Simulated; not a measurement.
# Pt-Pd-Pt stack of (100) layers: Migdal–Eliashberg transition temperature

What Tc do the phonons of Pt-Pd-Pt stack of (100) layers give, and how does it depend on μ*? The cell shown first is a relaxed one, from steps not shown here.

Main program and level: unnamed code; DFT PBE, scalar-relativistic, plane waves, PAW; PAW set soft_1.

## 1. The cell after earlier relaxation steps

The cell holds 3 atoms: 2 Pt and 1 Pd. Cell: a = 2.672 Å, b = 2.672 Å, c = 31.580 Å, α = 90.0°, β = 90.0°, γ = 90.0°. Vacuum lies along c.

Structure file:

```cif
data_structure
_symmetry_space_group_name_H-M 'P 1'
_symmetry_Int_Tables_number 1
_cell_length_a 2.6717
_cell_length_b 2.6717
_cell_length_c 31.5800
_cell_angle_alpha 90.000
_cell_angle_beta 90.000
_cell_angle_gamma 90.000
_cell_volume 225.42
loop_
_atom_site_label
_atom_site_type_symbol
_atom_site_fract_x
_atom_site_fract_y
_atom_site_fract_z
_atom_site_occupancy
Pt1 Pt 0.00000 0.00000 0.17042 1
Pd2 Pd 0.50000 0.50000 0.23575 1
Pt3 Pt 0.00000 0.00000 0.30108 1
```

## 2. Resistivity: q 4×4×1, k 12×12×1, scattering 16×16×1

The run that gives the couplings also evaluates McMillan's and Allen and Dynes's formulas and, where asked, the Eliashberg equations, over a range of μ*.

Contents of input.yaml:

```yaml
crystal:
  lattice:
    - [2.6717298678, 0.0, 0.0]
    - [0.0, 2.6717298678, 0.0]
    - [0.0, 0.0, 31.5799999848]
  atoms:
    - { symbol: Pt, position: [0.0, 0.0, 0.1704207732] }
    - { symbol: Pd, position: [0.5, 0.5, 0.2357504751] }
    - { symbol: Pt, position: [0.0, 0.0, 0.301080177] }
  periodic: [true, true, false]
kpoints:
  mp_grid: { grid: [12, 12, 1] }
hamiltonian:
  xc: pbe
  pseudopotentials: { kind: paw, paw: { folder: soft_1 } }
scf:
  occupations: { method: methfessel_paxton, width: 0.2 }
output:
  eigenvalues: true
phonons:
  method: dfpt
  qmesh: [4, 4, 1]
  temperatures: { t_max: 1000, t_step: 50 }
  qpath:
    path: [[0.0, 0.0, 0.0], [0.0, 0.5, 0.0], [0.5, 0.5, 0.0], [0.0, 0.0, 0.0]]
    npoints: 10
  electrical_resistivity:
    mesh: [16, 16, 1]
    temperatures: [20.0, 50.0, 77.0, 100.0, 150.0, 200.0, 300.0, 400.0, 600.0, 800.0]
  superconductivity: { mesh: [16, 16, 1] }
```

The run is started by

```bash
$ dft run input.yaml --threads 4 --pin off --max-ram 12288MiB --backend cpu --events-out ev --progress --plain --runs-dir out
```

Numbers of over 12 decimals in the logs are rounded to 6 here.

The log of the run:

```text
Warning: crystal.symmetry: narrowed to the stabiliser of the run's FFT grids — unitary ops 16 → 8. A phonons.method: dfpt run fills in the rows of the dynamical matrix that it does not solve by its symmetry operations, which is exact only for operations that map its FFT grids onto themselves: filled in by any other, the frequencies could depend on the order in which like atoms are typed, or, by more than the grids' own error, on where the crystal sits among the grids' points. Excluded: 8 operations. The run can therefore solve more perturbations, solve them on more k-points, or both, and cost more. [rest of the remark cut]
Engine: dft, aarch64-unknown-linux-gnu
Pseudopotentials: kind: paw
Pseudopotential: Pt, paw, valence charge 18, recommended cutoff 420 eV (normal), soft_1/Pt.paw
Pseudopotential: Pd, paw, valence charge 18, recommended cutoff 420 eV (normal), soft_1/Pd.paw
Functional definition: PBE
  parameter kappa = 0.804
  parameter beta = 0.066725
  exchange = pbe_x(kappa = kappa, mu = beta*pi^2/3)
  correlation = pbe_c(beta = beta)
Crystal: 3 atoms, lattice volume = 225.422 Å³
Basis set: ecut = 420 eV, 4421 PW (Γ), exchange–correlation on 36×36×432 points (8 copies of the dense FFT grid, shifted against one another)
Bands: 33, of which v1, the nominal top of the filled ones, is band 27 counted from 1 (26 counted from 0)
Symmetry: 16 space group operations
k-points: 28 of 144 (irreducible under 8 space group operations)
Non-local potential: Pt, projectors of the file, l = 0: 3, l = 1: 2, l = 2: 2, l = 3: 1
Non-local potential: Pd, projectors of the file, l = 0: 2, l = 1: 2, l = 2: 2, l = 3: 1
PAW form: soft (Blöchl's): semilocal exchange-correlation on the pseudo side does not see the compensation charge
PAW one-centre angular grid: Pt, 590 points (default); XC on 64 Gauss nodes
PAW one-centre angular grid: Pd, 590 points (default); XC on 64 Gauss nodes
Initial density: superposition of atomic densities (neutral atoms: chi_scale 0, normalization atom)
Initial wavefunctions: pseudopotential atomic-orbital guess
Functional: x = pbe(κ = 0.804, μ = 0.219515), c = pbe(β = 0.066725)
SCF iter   1: F=—  HF=-32024.591842 eV  |F-HF|=—  |Δ(HF+E_count)|=         —  Δρ=9.73e-2  dr2=5.07e1  ethr=3.10e-3  ⟨swp⟩=13.2  Hψ=6700  notcnv=0
preconditioner: auto → LDOS  [metal: Δε(μ)=0.004 eV  Ē_g=7.082 eV  σ=0.200 eV  W_gap=0.02  n_scr=20 (ndim 8)  ℏωp=13.5 eV  f_vac=0.745  D(μ)=6.24/eV (n_scr^D=22)  β→1.0]
SCF iter   2: F=—  HF=-32021.905376 eV  |F-HF|=—  |Δ(HF+E_count)|=    2.69e0  S|Δr|=    0.00e0  Δρ=4.90e-2  dr2=1.08e1  ethr=3.10e-3  ⟨swp⟩=3.7  Hψ=2689  notcnv=0  defer=17
SCF iter   3: F=—  HF=-32021.328712 eV  |F-HF|=—  |Δ(HF+E_count)|=   5.77e-1  S|Δr|=    0.00e0  Δρ=3.68e-2  dr2=4.53e0  ethr=3.10e-3  ⟨swp⟩=4.0  Hψ=2732  notcnv=0  defer=21
SCF iter   4: F=—  HF=-32020.787064 eV  |F-HF|=—  |Δ(HF+E_count)|=   5.42e-1  S|Δr|=    0.00e0  Δρ=7.64e-3  dr2=3.46e-1  ethr=3.10e-3  ⟨swp⟩=2.8  Hψ=2026  notcnv=0  defer=20
SCF iter   5: F=—  HF=-32020.769020 eV  |F-HF|=—  |Δ(HF+E_count)|=   1.80e-2  S|Δr|=    0.00e0  Δρ=3.57e-3  dr2=1.64e-2  ethr=6.41e-4  ⟨swp⟩=2.8  Hψ=1846  notcnv=0  defer=19
SCF iter   6: F=—  HF=-32020.767896 eV  |F-HF|=—  |Δ(HF+E_count)|=   1.12e-3  S|Δr|=    0.00e0  Δρ=6.53e-4  dr2=7.72e-4  ethr=3.05e-5  ⟨swp⟩=4.2  Hψ=2231  notcnv=0  defer=19
SCF iter   7: F=—  HF=-32020.768110 eV  |F-HF|=—  |Δ(HF+E_count)|=   2.14e-4  S|Δr|=    0.00e0  Δρ=2.01e-4  dr2=4.35e-5  ethr=1.43e-6  ⟨swp⟩=3.4  Hψ=2007  notcnv=0  defer=19
SCF iter   8: F=—  HF=-32020.768253 eV  |F-HF|=—  |Δ(HF+E_count)|=   1.43e-4  S|Δr|=    0.00e0  Δρ=5.91e-5  dr2=8.23e-6  ethr=8.06e-8  ⟨swp⟩=3.7  Hψ=2178  notcnv=0  defer=19
SCF iter   9: F=—  HF=-32020.768255 eV  |F-HF|=—  |Δ(HF+E_count)|=   1.93e-6  S|Δr|=    0.00e0  Δρ=2.19e-5  dr2=8.11e-7  ethr=1.52e-8  ⟨swp⟩=3.4  Hψ=2005  notcnv=0  defer=19
[...]
sheet resistance at 400 K: 219.5 Ω
  mean free path at 400 K (of a tensor half of its trace): 3.10 nm by what each carries, 2.38 by the Fermi surface alone
  Hall coefficient in a weak field at 400 K (along the normal): -5.076e-11 m³/C (how far it moves between the two finest meshes is not known); by each state's relaxation time: -6.779e-11 m³/C; by a constant relaxation time: -3.057e-10 m³/C
  sheet resistance at 600 K: 318.6 Ω
  mean free path at 600 K (of a tensor half of its trace): 2.16 nm by what each carries, 1.64 by the Fermi surface alone
  Hall coefficient in a weak field at 600 K (along the normal): -6.626e-11 m³/C (how far it moves between the two finest meshes is not known); by each state's relaxation time: -7.776e-11 m³/C; by a constant relaxation time: -3.094e-10 m³/C
  sheet resistance at 800 K: 409.2 Ω
  mean free path at 800 K (of a tensor half of its trace): 1.79 nm by what each carries, 1.28 by the Fermi surface alone
  Hall coefficient in a weak field at 800 K (along the normal): -1.016e-10 m³/C (how far it moves between the two finest meshes is not known); by each state's relaxation time: -1.010e-10 m³/C; by a constant relaxation time: -3.144e-10 m³/C
  the resistivity times a path that all electrons share, by the Fermi surface of the deck's mesh alone (half of the trace): 1.650e-15 Ω·m²
  not converged in the mesh (λ; λ_tr; the resistivity at 20 K by 17.99 %; the resistivity at 50 K by 30.28 %; the resistivity at 77 K by 31.71 %; the resistivity at 100 K by 31.75 %; the resistivity at 150 K by 30.65 %; the resistivity at 200 K by 29.02 %; the resistivity at 300 K by 24.59 %; the resistivity at 400 K by 19.82 %; the resistivity at 600 K by 12.89 %; the resistivity at 800 K by 9.02 %): between neighbo [...]
  vibrations of 16 cells: unjudged by the run; compare a larger repeat
  the changes of the potential over all sites missed a rigid shift's by 0.39 % (the site terms' by 0.01 %)
--- Superconductivity: potentials and phonons of a 4×4×1 supercell ---
           mesh         λ    ħω_log (meV)  μ* declared at (meV)
        16×16×1    0.6905           8.187               10.737
          8×8×1    0.9559           8.013               10.693
          4×4×1    0.2856           7.986                9.510
  λ by the species' shares of the modes' patterns: Pt 0.6001, Pd 0.0904
  with the Fermi level up to 30.3 meV (the hardest mode) off, states and modes as they are: density of states 2.9294 to 3.5010 /eV of one spin and cell, λ 0.5927 to 0.6913
  transition temperature on the deck's mesh (K), isotropic and anisotropic, restricted to the Fermi surface (FSR) and over the full bandwidth (FBW), and the last with the density of states resolved in a narrower window:
        μ*   McMillan   Allen–Dynes      iso. FSR      iso. FBW    aniso. FSR    aniso. FBW  narrow window
      0.08      3.747         3.910         3.662         3.637         4.612         4.635          4.617
      0.10      3.196         3.322         3.029         3.011         3.979         4.009          3.996
      0.12      2.678         2.774         2.461         2.443         3.402         3.431          3.423
      0.13      2.434         2.517         2.202         2.182         3.134         3.160          3.155
      0.14      2.199         2.271         1.960         1.936         2.880         2.902          2.901
      0.16      1.762         1.815         1.526         1.493         2.414         2.424          2.430
      0.20      1.030         1.057         0.850         0.801         1.642         1.625          1.643
  isotope coefficients −∂ln Tc/∂ln M under μ* = 0.13, the force constants as they are, of the isotropic transitions restricted to the Fermi surface and over the full bandwidth: Pt 0.380 and 0.376, Pd 0.024 and 0.024
  gaps at the Fermi level over the full bandwidth under μ* = 0.1, 1.002 K: 0.161 to 1.068 meV
  gaps at the Fermi level over the full bandwidth under μ* = 0.13, 0.790 K: 0.080 to 0.852 meV
  gaps at the Fermi level over the full bandwidth under μ* = 0.16, 0.606 K: 0.021 to 0.661 meV
  not converged in the mesh (λ, the transition temperature): between neighbouring meshes, the two finest first, λ moves by 38.43 % and 70.12 % and the anisotropic transition temperature over the full bandwidth at μ* = 0.13 by 92.59 % and 58.35 %; converged means that the two finest part by at most 2.00 % and 5.00 %
  vibrations of 16 cells: unjudged by the run; compare a larger repeat
  the changes of the potential over all sites missed a rigid shift's by 0.39 % (the site terms' by 0.01 %)
[key lines of the parts left out:]
SCF converged after 14 iterations
Free energy (F): -32020.768443 eV
Fermi energy:    -5.721192 eV
```

Wall time 15 min (4 threads of Arm Neoverse V1, shared host); peak memory 2.5 GiB; 60 min of CPU time.

Numbers from this step:

```yaml
metallic_on_mesh: yes
gap_on_the_k_mesh: 0 eV
zero_point_energy: 0.06526 eV/cell
share_of_imaginary_modes_in_the_plain_interpolation_between_solved_wavevectors: 0
highest_frequency_solved_or_plainly_interpolated: 244.1 cm⁻¹
cell_height: 31.58 Å
sheet_resistance_300k: 167.6 Ω/square, mean in the plane
resistivity_at_300_k: 52.93 μΩ cm, mean of the axes, of the whole cell with its vacuum
coupling_constant_lambda: 0.6905
density_of_states_at_the_fermi_level: 3.499 states/eV a spin and cell
log_mean_phonon_energy_omega_log: 8.187 meV
transport_coupling_constant_lambda_tr: 0.9597, 0.9597, 0 (xx, yy, zz)
drude_plasma_energy: 3.931, 3.931, 0 eV (xx, yy, zz), of the whole cell with its vacuum
second_moment_phonon_energy_omega: 10.74 meV
```

Transition temperatures:

```
  μ*  McMillan Tc (K)  Allen–Dynes Tc (K)  isotropic Fermi-surface Tc (K)  isotropic full bandwidth Tc (K)  anisotropic Fermi-surface Tc (K)  anisotropic full bandwidth Tc (K)  anisotropic narrow window Tc (K)
0.08             3.75                3.91                            3.66                             3.64                              4.61                               4.63                              4.62
 0.1              3.2                3.32                            3.03                             3.01                              3.98                               4.01                                 4
0.12             2.68                2.77                            2.46                             2.44                               3.4                               3.43                              3.42
0.13             2.43                2.52                             2.2                             2.18                              3.13                               3.16                              3.16
0.14              2.2                2.27                            1.96                             1.94                              2.88                                2.9                               2.9
0.16             1.76                1.82                            1.53                             1.49                              2.41                               2.42                              2.43
 0.2             1.03                1.06                            0.85                            0.801                              1.64                               1.63                              1.64
```

The Eliashberg function α²F has structure finer than the step of the table below, so its rows give means over 1 meV, whole bins alone (the curve runs from 0.118 to 30.1 meV). Peaks (meV: height): α²F 6.0: 0.526, 8.2: 0.528, 9.8: 0.648, 13.6: 0.254, 22.1: 0.132; α²F tr 8.2: 0.779, 9.8: 1.54, 13.6: 0.638, 22.1: 0.337.

Table of Eliashberg function α²F by phonon energy; means over each step:

```
phonon energy (meV)      α²F   α²F tr
                  1  0.00516  0.00341
                  2   0.0134  0.00809
                  3   0.0204   0.0127
                  4   0.0395   0.0267
                  5   0.0603   0.0444
                  6    0.302    0.223
                  7    0.356    0.390
                  8    0.389    0.579
                  9    0.236    0.390
                 10    0.314    0.694
                 11    0.102    0.149
                 12   0.0968    0.192
                 13    0.134    0.282
                 14    0.194    0.418
                 15    0.149    0.236
                 16    0.134    0.207
                 17    0.168    0.224
                 18    0.116    0.154
                 19   0.0751   0.0812
                 20   0.0488    0.112
                 21   0.0627    0.200
                 22   0.0926    0.247
                 23   0.0532    0.115
                 24   0.0200   0.0320
                 25   0.0202   0.0286
                 26   0.0180   0.0241
                 27   0.0178   0.0245
                 28   0.0193   0.0272
                 29   0.0276   0.0485
```

The Eliashberg function α²F has structure finer than the step of the table below, so its rows give means over 1 meV, whole bins alone (the curve runs from 0.118 to 30.1 meV). Peaks (meV: height): α²F 6.0: 0.526, 8.2: 0.528, 9.8: 0.648, 13.6: 0.254, 22.1: 0.132; Pt 6.0: 0.515, 8.2: 0.503, 9.8: 0.641, 13.6: 0.178; Pd 8.2: 0.0254, 13.6: 0.0761, 14.8: 0.0561, 20.9: 0.0553, 22.1: 0.0936, 22.6: 0.0813, 29.0: 0.0308.

Table of Eliashberg function α²F by phonon energy; means over each step:

```
phonon energy (meV)      α²F       Pt       Pd
                  1  0.00516  0.00411  0.00111
                  2   0.0134   0.0106  0.00281
                  3   0.0204   0.0162  0.00414
                  4   0.0395   0.0320  0.00742
                  5   0.0603   0.0506  0.00970
                  6    0.302    0.291   0.0106
                  7    0.356    0.342   0.0146
                  8    0.389    0.370   0.0193
                  9    0.236    0.223   0.0132
                 10    0.314    0.309  0.00541
                 11    0.102   0.0986  0.00342
                 12   0.0968   0.0914  0.00541
                 13    0.134    0.113   0.0207
                 14    0.194    0.137   0.0574
                 15    0.149   0.0992   0.0499
                 16    0.134   0.0985   0.0357
                 17    0.168    0.136   0.0320
                 18    0.116   0.0959   0.0204
                 19   0.0751   0.0540   0.0211
                 20   0.0488   0.0180   0.0308
                 21   0.0627   0.0226   0.0401
                 22   0.0926   0.0255   0.0672
                 23   0.0532   0.0124   0.0408
                 24   0.0200  0.00179   0.0182
                 25   0.0202  0.00139   0.0188
                 26   0.0180  0.00109   0.0169
                 27   0.0178   9.0e-4   0.0169
                 28   0.0193   8.8e-4   0.0184
                 29   0.0276  0.00105   0.0265
```

Anisotropic full-bandwidth solution, weighted at the Fermi level. Gaps:

```
 mu*  T (K)  mean gap (meV)  5 % (meV)  95 % (meV)  mean Z
 0.1      1           0.547      0.395       0.832    1.64
 0.1      2           0.515      0.371       0.783    1.64
 0.1   3.01           0.409      0.293       0.619    1.65
 0.1   3.61           0.275      0.193       0.414    1.65
0.13   0.79           0.416      0.284       0.656    1.65
0.13   1.58            0.39      0.261       0.615    1.65
0.13   2.37           0.308      0.201       0.484    1.65
0.13   2.84           0.206      0.132       0.323    1.65
0.16  0.606           0.306      0.187       0.503    1.65
0.16   1.21           0.286       0.17        0.47    1.65
0.16   1.82           0.225       0.13       0.368    1.65
0.16   2.18            0.15      0.085       0.245    1.65
```

The dTc/da2F by phonon energy:

```
phonon energy (meV)  dTc/da2F (K/meV)
                  1              4.44
                  2              4.79
                  3              4.35
                  4              3.88
                  5              3.47
                  6              3.13
                  7              2.83
                  8              2.59
                  9              2.37
                 10              2.19
                 11              2.03
                 12              1.88
                 13              1.76
                 14              1.65
                 15              1.55
                 16              1.46
                 17              1.37
                 18              1.30
                 19              1.23
                 20              1.17
                 21              1.12
                 22              1.06
                 23              1.01
                 24             0.969
                 25             0.927
                 26             0.889
                 27             0.852
                 28             0.818
                 29             0.787
                 30             0.757
```

Share of the Fermi-level states against lambda of a state:

```
lambda of a state  share of the Fermi-level states
            0.315                           0.0024
            0.389                            0.008
            0.464                            0.206
            0.538                            0.163
            0.613                            0.191
            0.687                            0.223
            0.762                           0.0095
            0.836                           0.0237
            0.911                                0
            0.985                           0.0593
            1.060                           0.0097
            1.130                           0.0213
            1.210                           0.0427
            1.280                           7.0e-4
            1.360                           0.0077
            1.430                           6.0e-4
            1.510                                0
            1.580                                0
            1.660                           0.0281
            1.730                                0
            1.810                                0
            1.880                                0
            1.950                                0
            2.030                           0.0042
```

## 3. What came out

- meshes: q 4×4×1, k 12×12×1, scattering 16×16×1
- coupling constant λ: 0.691
- log mean phonon energy ħω_log: 8.19 meV
- Allen–Dynes Tc at μ* = 0.1: 3.32 K
- Allen–Dynes Tc at μ* = 0.13: 2.52 K
- anisotropic Eliashberg Tc at μ* = 0.1: 4.01 K
- anisotropic Eliashberg Tc at μ* = 0.13: 3.16 K

What this shows: In the last run (PBE, q 4×4×1, k 12×12×1, scattering 16×16×1), with λ = 0.69 and ħω_log = 8.19 meV, Tc at μ* = 0.13 is 2.4 K by McMillan's formula, 2.5 K by Allen and Dynes's and 3.2 K by the anisotropic Eliashberg equations. Raising μ* from 0.10 to 0.16 lowers the Allen–Dynes value from 3.3 to 1.8 K. The mean gap at a quarter of Tc gives 2Δ/k_B Tc = 3.06, against 3.53 in weak-coupling theory. The gap spreads from 0.28 to 0.66 meV over nine tenths of the Fermi surface. By the run's own test λ is not converged in the fine mesh: it moves by 38 % between the two finest. The run's transport test calls it not converged in the mesh; ρ(300 K) moves by 25 % in the component that moves most. In 1 of the runs shown, the last among them, the self-energy step met imaginary modes and the program fell back to plain Fourier phonons, a sign of a lattice near an instability that the q mesh may not hold. No spin–orbit coupling, which matters for Pt. The structure is a hand-built model. μ* is a typed number, phonons are harmonic, and spin fluctuations are left out; at μ* = 0.13 McMillan's formula turns 1 % in λ into about 3.0 % in Tc.

[Logs are printed without paths, hosts, clocks, repeated set-up lines and the standing remarks that a program may print on its own settings, such as how far it seeks lower states.]

[Hosts, paths, dates, database ids (printed as entryN), source tags and the programs' standing remarks are cut or masked in the printed files.]
